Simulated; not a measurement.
## Hf2NOS MXene under blue phosphorene, AB: dipole of the cell against applied field, fitted and tested on a withheld row

System: Hf2NOS MXene under blue phosphorene, AB, 1 S, 2 Hf, 1 N, 1 O and 2 P in the cell. Cell as run: a = 3.282, b = 3.282, c = 27.324 Å, angles 90.0, 90.0, 120.0°, 7 atoms. From the study “Stack of Hf2NOS MXene under blue phosphorene, shifted by a third of the diagonal in a perpendicular field”.

Method: plane-wave DFT, PBE-D3(BJ), built-in PAW; response to a field along the normal, atoms held. The program's warnings: xc potential rough in thin density. There is no gap over 0.03 eV, with or without the field. The first relaxation ran with spin and lost its moment, and the later runs have none; other magnetic states were not tried. Spin-orbit coupling is left out, which matters for the bands of elements this heavy.

Computed values, one withheld:

| applied field (V/Å) | dipole of the cell (e·Å) |
| --- | --- |
| -0.05 | 0.0160 |
| 0 | 0.0427 |
| 0.05 | 0.0694 |
| 0.1 | 0.0961 |
| 0.2 | ? |
| 0.3 | 0.2027 |

**Question.** Choose a law, fit it, and give the withheld dipole of the cell (applied field = 0.2 V/Å).

**Law.** In a weak field the induced dipole is proportional to the field, so the points should lie on a straight line whose intercept is the permanent dipole. In symbols, p = c0 + c1 F, with dipole of the cell in e·Å.

**Fit.** Least squares on 5 rows: the means are 0.08 for F and 0.08538 for the value; the sums about the means are Sxx = 0.073 and Sxy = 0.038938. So c1 = Sxy/Sxx = 0.533397 and c0 = 0.08538 − c1 × 0.08 = 0.042708.

| applied field (V/Å) | computed | fit | computed − fit |
| --- | --- | --- | --- |
| -0.05 | 0.0160 | 0.01604 | -0.00004 |
| 0 | 0.0427 | 0.04271 | -0.00001 |
| 0.05 | 0.0694 | 0.06938 | 0.00002 |
| 0.1 | 0.0961 | 0.09605 | 0.00005 |
| 0.3 | 0.2027 | 0.20273 | -0.00003 |

The slope, 0.533 e Å²/V, is the response of the cell; times 14.40 eV Å it is a polarisability volume α of 7.68 Å³. Over the cell's area of 9.33 Å², 4πα/A = 10.3 Å, which in a slab model is d (1 − 1/ε).

**Prediction.** At applied field = 0.2 V/Å the law predicts 0.14939 e·Å. The computed value is 0.1494 e·Å, within one unit of its last digit of the prediction. The row lies between fitted rows, so this is an interpolation. The miss is of the size of the rounding of the printed values.

Measured cost of this study's runs, whether or not they are used above (PBE-D3(BJ), Hf2P2SNO, 7 atoms, k-mesh 18×18×1, cutoff 420 eV), all on 4 threads of Arm Neoverse V1, shared host:

| run | runs | wall time |
| --- | --- | --- |
| SCF, bands and DOS | 2 | 42 to 44 s each |
| SCF and bands | 4 | 29 to 30 s each |

[Hosts, paths, dates, database ids (printed as entryN), source tags and the programs' standing remarks are cut or masked in the printed files.]

[Maps of the electrostatic potential energy from the program leave out the sawtooth potential of an applied field or a dipole correction, so their vacuum need not be flat; planar profiles and work functions include it.]
